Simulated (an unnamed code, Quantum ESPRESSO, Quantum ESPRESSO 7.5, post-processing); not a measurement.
## Rh(111), 4 layers, one monolayer of H on top sites against a metal electrode

How does the Fermi level of Rh(111), 4 layers, one monolayer of H on top sites move as charge is added against a counter-electrode?

Program: Quantum ESPRESSO 7.5. Level of theory: plane-wave DFT, PBE, GBRV ultrasoft pseudopotentials (geometry by the unnamed code with PAW datasets; geometry under PBE). Results are calculated unless marked as measured.

Report form: the programs' logs are mostly left out.

**1. The structure**

The cell holds 5 atoms: 4 Rh and 1 H. Cell: a = 2.687 Å, b = 2.687 Å, c = 24.582 Å, α = 90.0°, β = 90.0°, γ = 60.0°. It derives from Rh. Vacuum lies along c.

**2. Relaxation with the unnamed code**

A relaxation in the unnamed code fixes the structure of this slab for the runs on it.

Contents of input.yaml:

```yaml
crystal:
  lattice:
    - [2.6870057685, 0.0, 0.0]
    - [1.3435028843, 2.3270152556, 0.0]
    - [0.0, 0.0, 24.5817930688]
  atoms:
    - { symbol: Rh, position: [0.0, 0.0, 0.3173080165] }
    - { symbol: Rh, position: [0.3333333333, 0.3333333333, 0.4065582602] }
    - { symbol: Rh, position: [0.6666666667, 0.6666666667, 0.495808504] }
    - { symbol: Rh, position: [0.0, 0.0, 0.5850587477] }
    - { symbol: H, position: [0.0, 0.0, 0.6554360385] }
kpoints:
  mp_grid: { grid: [12, 12, 1] }
hamiltonian:
  xc: pbe
scf:
  occupations: { method: fermi_dirac, width: 0.1 }
  convergence: { dr2_threshold: 1.0e-08 }
efield:
  axis: 3
  dipole_correction: true
  ramp_position: 0.97
  ramp_width: 0.04
relax:
  f_tol: 0.01
  constraints: [{ sites: [0, 1] }]
output:
  write_potential: true
  write_density: true
  volumetric_format: npy
```

Launch:

```bash
$ dft run input.yaml --threads 4 --pin off --max-ram 8192MiB --backend cpu --events-out ev --progress --plain --runs-dir out
```

Elapsed: 11 s, on 4 threads of Arm Neoverse V2, shared host; peak memory 0.45 GiB.

The steps of the relaxation:

```tsv
step	energy less that of the first step (eV)	largest force component (eV/Å)
1	0.0000	1.7372
2	-0.1416	0.7153
3	-0.1580	0.0240
4	-0.1580	0.0019
```

Forces are held to the 6 operations that the run works with; a distortion that breaks them can't arise in this run.

The atoms that moved most (Å):

```tsv
atom	dx	dy	dz	length
H5	0.000	0.000	-0.111	0.111
Rh4	0.000	0.000	0.052	0.052
Rh3	0.000	0.000	0.025	0.025
```

The relaxed structure:

```cif
data_structure
_symmetry_space_group_name_H-M 'P 1'
_symmetry_Int_Tables_number 1
_cell_length_a 2.6870
_cell_length_b 2.6870
_cell_length_c 24.5818
_cell_angle_alpha 90.000
_cell_angle_beta 90.000
_cell_angle_gamma 60.000
_cell_volume 153.70
loop_
_atom_site_label
_atom_site_type_symbol
_atom_site_fract_x
_atom_site_fract_y
_atom_site_fract_z
_atom_site_occupancy
Rh1 Rh 0.00000 0.00000 0.31731 1
Rh2 Rh 0.33333 0.33333 0.40656 1
Rh3 Rh 0.66667 0.66667 0.49682 1
Rh4 Rh 0.00000 0.00000 0.58718 1
H5 H 0.00000 0.00000 0.65092 1
```

The relaxation lowers the energy by 32 meV an atom. Held were the atoms numbered 1 and 2; the forces quoted are those on the free ones.

Read from the output:

- free energy: -25626.0225 eV
- energy at zero smearing: -25625.9260 eV
- smearing term TS: 0.1930 eV
- Fermi energy: 4.647 eV
- symmetry operations: 6
- work function of the upper face: 5.580 eV
- work function of the lower face: 5.147 eV
- dipole along the normal: -0.01496 e·Å

**3. Self-consistent run: charge -0.0188 e**

ESM with bc3 puts vacuum below and a metal electrode at the cell's upper end, z = c/2, which holds the counter charge and sets the zero of potential. tot_charge counts missing electrons, so a negative value adds electrons. The energies and forces that the log prints for charged cells are not used here.

Level of this step: plane-wave DFT, PBE, GBRV ultrasoft pseudopotentials (Quantum ESPRESSO 7.5).

Contents of q0.in:

```
&control
  prefix = 'q0'
  outdir = './out'
  pseudo_dir = './pseudo'
  calculation = 'scf'
  tprnfor = .true.
/
&system
  ibrav = 0
  nat = 5
  ntyp = 2
  ecutwfc = 40
  ecutrho = 200
  occupations = 'smearing'
  smearing = 'mv'
  degauss = 0.02
  assume_isolated = 'esm'
  esm_bc = 'bc3'
  tot_charge = -0.0188
/
&electrons
  conv_thr = 1e-08
  mixing_beta = 0.4
  electron_maxstep = 120
  mixing_mode = 'local-TF'
/
ATOMIC_SPECIES
  Rh  102.9055  rh_pbe_v1.4.uspp.F.UPF
  H   1.0080  h_pbe_v1.4.uspp.F.UPF
CELL_PARAMETERS angstrom
  2.68700576847903 -0.00000000002887 0.00000000000000
  1.34350288426451 2.32701525560373 0.00000000000000
  0.00000000000000 0.00000000000000 24.58179306880000
ATOMIC_POSITIONS crystal
  Rh  0.000000000000 0.000000000000 -0.079954514104
  Rh  0.333333333333 0.333333333333 0.009295729596
  Rh  0.666666666667 0.666666666667 0.099553387139
  Rh  0.000000000000 0.000000000000 0.189922190116
  H   -0.000000000000 0.000000000000 0.253660312865
K_POINTS automatic
  12 12 1 0 0 0
```

Launch:

```bash
$ OMP_NUM_THREADS=1 mpirun -n 4 pw.x -nk 4 -in q0.in > q0.out
```

Numbers from this step:

```
Fermi energy                                                   : -2.515 eV
vacuum line at the lower end of the cell, over the Fermi level : 5.172 eV
slope of the potential above                                   : -0.5431 eV/Å
vacuum line at the upper end of the cell, over the Fermi level : 2.516 eV
```

The potential energy, planar mean oscillates, so the rows of the table below give means over windows of 2.28 Å about each position, cut where the curve ends. Its maxima inside the range that stand out by 2 % of the span (Å: eV): -0.9: -0.640, 1.4: -0.586, 3.5: -0.654, 7.4: 5.00. Its minima: -1.9: -18.9, 0.2: -19.2, 2.5: -19.0, 4.7: -19.0.

Electrostatic potential energy of an electron; zero at the Fermi level. Table of potential energy, planar mean by z; means over each step:

```tsv
z (Å)	potential energy, planar mean (eV)
-11.15	5.17
-8.87	5.17
-6.59	5.17
-4.31	4.74
-2.03	-9.00
0.25	-9.59
2.53	-9.58
4.81	-8.82
7.09	4.05
9.37	4.10
11.65	3.03
```

Routines nest. By routine:

```tsv
routine	calls
PWSCF	1
electrons	1
c_bands	31
cegterg	155
h_psi	1019
fftw	36325
vloc_psi	1019
mix_rho	31
sum_band	31
ffts	3749
calbec	1194
add_vuspsi	1019
s_psi	1019
h_psi:calbec	1019
```

The run needed 31 iterations to bring the estimated error under 1e-08 Ry.

Inside the slab this potential holds the local part of the pseudopotentials, which can be repulsive at the nuclei; only its value in the vacuum has a meaning of its own.

Gauss's law asks for a slope of 180.95 q/A = -0.544 eV/Å in the gap; the run gives -0.543.

**4. SCF with pw.x: charge -0.0094 e**

The charge is stepped; where the run before has converged, its density is the start.

q1.in is the input of step 3 with these lines changed:

```diff
@@ -1,3 +1,3 @@
 &control
-  prefix = 'q0'
+  prefix = 'q1'
   outdir = './out'
@@ -18,3 +18,3 @@
   esm_bc = 'bc3'
-  tot_charge = -0.0188
+  tot_charge = -0.0094
 /
@@ -25,2 +25,3 @@
   mixing_mode = 'local-TF'
+  startingpot = 'file'
 /
```

Launch:

```bash
$ cp -r out/q0.save out/q1.save
$ OMP_NUM_THREADS=1 mpirun -n 4 pw.x -nk 4 -in q1.in > q1.out
```

Numbers from this step:

* Fermi energy: -4.049 eV
* vacuum line at the lower end of the cell, over the Fermi level: 5.179 eV
* slope of the potential above: -0.2715 eV/Å
* vacuum line at the upper end of the cell, over the Fermi level: 4.049 eV

The electrode's potential over the Fermi level goes from 2.516 to 4.049 eV, the far face's from 5.172 to 5.179 eV.

**5. SCF with pw.x**

q2.in is the input of step 4 with these lines changed:

```diff
@@ -1,3 +1,3 @@
 &control
-  prefix = 'q1'
+  prefix = 'q2'
   outdir = './out'
@@ -18,3 +18,3 @@
   esm_bc = 'bc3'
-  tot_charge = -0.0094
+  tot_charge = 0.0
 /
```

Launch:

```bash
$ cp -r out/q1.save out/q2.save
$ OMP_NUM_THREADS=1 mpirun -n 4 pw.x -nk 4 -in q2.in > q2.out
```

This step gave:

```
Fermi energy                                                   : -5.586 eV
vacuum line at the lower end of the cell, over the Fermi level : 5.169 eV
slope of the potential above                                   : -3.68e-6 eV/Å
vacuum line at the upper end of the cell, over the Fermi level : 5.586 eV
```

The run needed 28 iterations to bring the estimated error under 1e-08 Ry.

The electrode's potential over the Fermi level goes from 4.049 to 5.586 eV, the far face's from 5.179 to 5.169 eV.

**6. SCF with pw.x: charge 0.0094 e**

q3.in is the input of step 5 with these lines changed:

```diff
@@ -1,3 +1,3 @@
 &control
-  prefix = 'q2'
+  prefix = 'q3'
   outdir = './out'
@@ -18,3 +18,3 @@
   esm_bc = 'bc3'
-  tot_charge = 0.0
+  tot_charge = 0.0094
 /
```

Launch:

```bash
$ cp -r out/q2.save out/q3.save
$ OMP_NUM_THREADS=1 mpirun -n 4 pw.x -nk 4 -in q3.in > q3.out
```

Read from the output:

| Quantity | Value |
| --- | --- |
| Fermi energy | -7.133 eV |
| vacuum line at the lower end of the cell, over the Fermi level | 5.177 eV |
| slope of the potential above | 0.2715 eV/Å |
| vacuum line at the upper end of the cell, over the Fermi level | 7.133 eV |

The electrode's potential over the Fermi level goes from 5.586 to 7.133 eV, the far face's from 5.169 to 5.177 eV.

**7. Self-consistent run: charge 0.0188 e**

q4.in is the input of step 6 with these lines changed:

```diff
@@ -1,3 +1,3 @@
 &control
-  prefix = 'q3'
+  prefix = 'q4'
   outdir = './out'
@@ -18,3 +18,3 @@
   esm_bc = 'bc3'
-  tot_charge = 0.0094
+  tot_charge = 0.0188
 /
```

Launch:

```bash
$ cp -r out/q3.save out/q4.save
$ OMP_NUM_THREADS=1 mpirun -n 4 pw.x -nk 4 -in q4.in > q4.out
```

This step gave:

| Item | Value |
| --- | --- |
| Fermi energy | -8.687 eV |
| vacuum line at the lower end of the cell, over the Fermi level | 5.172 eV |
| slope of the potential above | 0.5431 eV/Å |
| vacuum line at the upper end of the cell, over the Fermi level | 8.686 eV |

The electrode's potential over the Fermi level goes from 7.133 to 8.686 eV, the far face's from 5.177 to 5.172 eV.

**8. Ground state: charge 0.0375 e**

q5.in is the input of step 7 with these lines changed:

```diff
@@ -1,3 +1,3 @@
 &control
-  prefix = 'q4'
+  prefix = 'q5'
   outdir = './out'
@@ -18,3 +18,3 @@
   esm_bc = 'bc3'
-  tot_charge = 0.0188
+  tot_charge = 0.0375
 /
```

Launch:

```bash
$ cp -r out/q4.save out/q5.save
$ OMP_NUM_THREADS=1 mpirun -n 4 pw.x -nk 4 -in q5.in > q5.out
```

This step gave:

* Fermi energy: -11.79 eV
* vacuum line at the lower end of the cell, over the Fermi level: 5.176 eV
* slope of the potential above: 1.083 eV/Å
* vacuum line at the upper end of the cell, over the Fermi level: 11.79 eV

The electrode's potential over the Fermi level goes from 8.686 to 11.790 eV, the far face's from 5.172 to 5.176 eV.

Gauss's law asks for a slope of 180.95 q/A = 1.085 eV/Å in the gap; the run gives 1.083.

Each curve counts from the Fermi level of its own run.

The potential energy (potential at -0.0188 e) oscillates, so the rows of the table below give means over windows of 2.28 Å about each position, cut where the curve ends. Its maxima inside the range that stand out by 2 % of the span (Å: eV): -0.9: -0.640, 1.4: -0.586, 3.5: -0.654, 7.4: 5.00. Its minima: -1.9: -18.9, 0.2: -19.2, 2.5: -19.0, 4.7: -19.0.

The runs together. The potential energy by z; means over each step:

```tsv
z (Å)	potential at -0.0188 e (eV)	potential at -0.0094 e (eV)	potential at 0 e (eV)	potential at 0.0094 e (eV)	potential at 0.0188 e (eV)	potential at 0.0375 e (eV)
-11.15	5.17	5.18	5.17	5.18	5.17	5.18
-8.87	5.17	5.18	5.17	5.18	5.17	5.18
-6.59	5.17	5.18	5.17	5.18	5.17	5.18
-4.31	4.74	4.75	4.74	4.75	4.74	4.74
-2.03	-9.00	-9.00	-9.01	-9.00	-9.01	-9.00
0.25	-9.59	-9.58	-9.59	-9.59	-9.59	-9.59
2.53	-9.58	-9.57	-9.58	-9.58	-9.58	-9.58
4.81	-8.82	-8.82	-8.82	-8.81	-8.80	-8.79
7.09	4.05	4.23	4.40	4.59	4.77	5.15
9.37	4.10	4.84	5.58	6.34	7.10	8.62
11.65	3.03	4.31	5.59	6.88	8.17	10.8
```

**9. Potential against charge, and the capacitance**

Read from the output:

- mean capacitance (straight-line fit): 1.555 μF/cm²
- effective gap ε₀/C: 5.693 Å

The electrode's potential less the Fermi level by charge of the slab:

```tsv
charge of the slab (1e13 e/cm²)	electrode's potential less the Fermi level (eV)
-3.01	2.52
-1.50	4.05
0.00	5.59
1.50	7.13
3.01	8.69
6.00	11.8
```

Differential capacitance against charge of the slab:

```tsv
charge of the slab (1e13 e/cm²)	differential capacitance (μF/cm²)
-2.26	1.57
-0.75	1.57
0.75	1.56
2.26	1.55
4.50	1.54
```

**10. Self-consistent run: constant Fermi level -4.0 eV**

GC-SCF turns the question round: the Fermi level is set (gcscf_mu, against the electrode) and the charge is found.

mu0.in is the input of step 8 with these lines changed:

```diff
@@ -1,3 +1,3 @@
 &control
-  prefix = 'q5'
+  prefix = 'mu0'
   outdir = './out'
@@ -18,10 +18,14 @@
   esm_bc = 'bc3'
-  tot_charge = 0.0375
+  lgcscf = .true.
+  gcscf_mu = -4.0
+  gcscf_conv_thr = 0.001
 /
 &electrons
-  conv_thr = 1e-08
-  mixing_beta = 0.4
-  electron_maxstep = 120
-  mixing_mode = 'local-TF'
-  startingpot = 'file'
+  conv_thr = 1e-09
+  mixing_beta = 0.2
+  electron_maxstep = 160
+  mixing_mode = 'TF'
+  diagonalization = 'rmm-davidson'
+  diago_rmm_conv = .false.
+  diago_full_acc = .true.
 /
```

Launch:

```bash
$ OMP_NUM_THREADS=1 mpirun -n 4 pw.x -nk 4 -in mu0.in > mu0.out
```

Read from the output:

| Item | Value |
| --- | --- |
| Fermi energy | -4.000 eV |
| charge found by GC-SCF | -0.009684 e |
| vacuum line at the lower end of the cell, over the Fermi level | 5.174 eV |
| slope of the potential above | -0.2798 eV/Å |
| vacuum line at the upper end of the cell, over the Fermi level | 4.000 eV |

Electrostatic potential energy of an electron; zero at the Fermi level. The potential energy, planar mean by z:

```tsv
z (Å)	potential energy, planar mean (eV)
-12.0	5.17
-11.5	5.17
-11.0	5.17
-10.5	5.17
-10.0	5.17
-9.5	5.17
-9.0	5.17
-8.5	5.17
-8.0	5.17
-7.5	5.17
-7.0	5.17
-6.5	5.17
-6.0	5.17
-5.5	5.17
-5.0	5.15
-4.5	5.10
-4.0	4.89
-3.5	4.09
-3.0	1.01
-2.5	-9.80
-2.0	-18.8
-1.5	-11.8
-1.0	-1.26
-0.5	-5.60
0.0	-17.2
0.5	-16.5
1.0	-4.41
1.5	-1.52
2.0	-12.5
2.5	-19.0
3.0	-9.87
3.5	-0.820
4.0	-6.80
4.5	-17.8
5.0	-14.8
5.5	-1.89
6.0	2.10
6.5	2.95
7.0	4.92
7.5	5.22
8.0	5.18
8.5	5.06
9.0	4.92
9.5	4.78
10.0	4.64
10.5	4.50
11.0	4.36
11.5	4.22
12.0	4.08
```

Gauss's law asks for a slope of 180.95 q/A = -0.280 eV/Å in the gap; the run gives -0.280.

**11. Self-consistent run: constant Fermi level -6.0 eV**

mu1.in is the input of step 10 with these lines changed:

```diff
@@ -1,3 +1,3 @@
 &control
-  prefix = 'mu0'
+  prefix = 'mu1'
   outdir = './out'
@@ -19,3 +19,3 @@
   lgcscf = .true.
-  gcscf_mu = -4.0
+  gcscf_mu = -6.0
   gcscf_conv_thr = 0.001
```

Launch:

```bash
$ OMP_NUM_THREADS=1 mpirun -n 4 pw.x -nk 4 -in mu1.in > mu1.out
```

This step gave:

- Fermi energy: -6.000 eV
- charge found by GC-SCF: 0.002524 e
- vacuum line at the lower end of the cell, over the Fermi level: 5.171 eV
- slope of the potential above: 0.07291 eV/Å
- vacuum line at the upper end of the cell, over the Fermi level: 6.000 eV

Gauss's law asks for a slope of 180.95 q/A = 0.073 eV/Å in the gap; the run gives 0.073.

(Part 1 of 2 ends here.)

[Logs are printed without paths, hosts, clocks, repeated set-up lines and the standing remarks that a program may print on its own settings, such as how far it seeks lower states.]

[Hosts, paths, dates, database ids (printed as entryN), source tags and the programs' standing remarks are cut or masked in the printed files.]

[Maps of the electrostatic potential energy from the unnamed code leave out the sawtooth potential of an applied field or a dipole correction, so their vacuum need not be flat; planar profiles and work functions include it.]
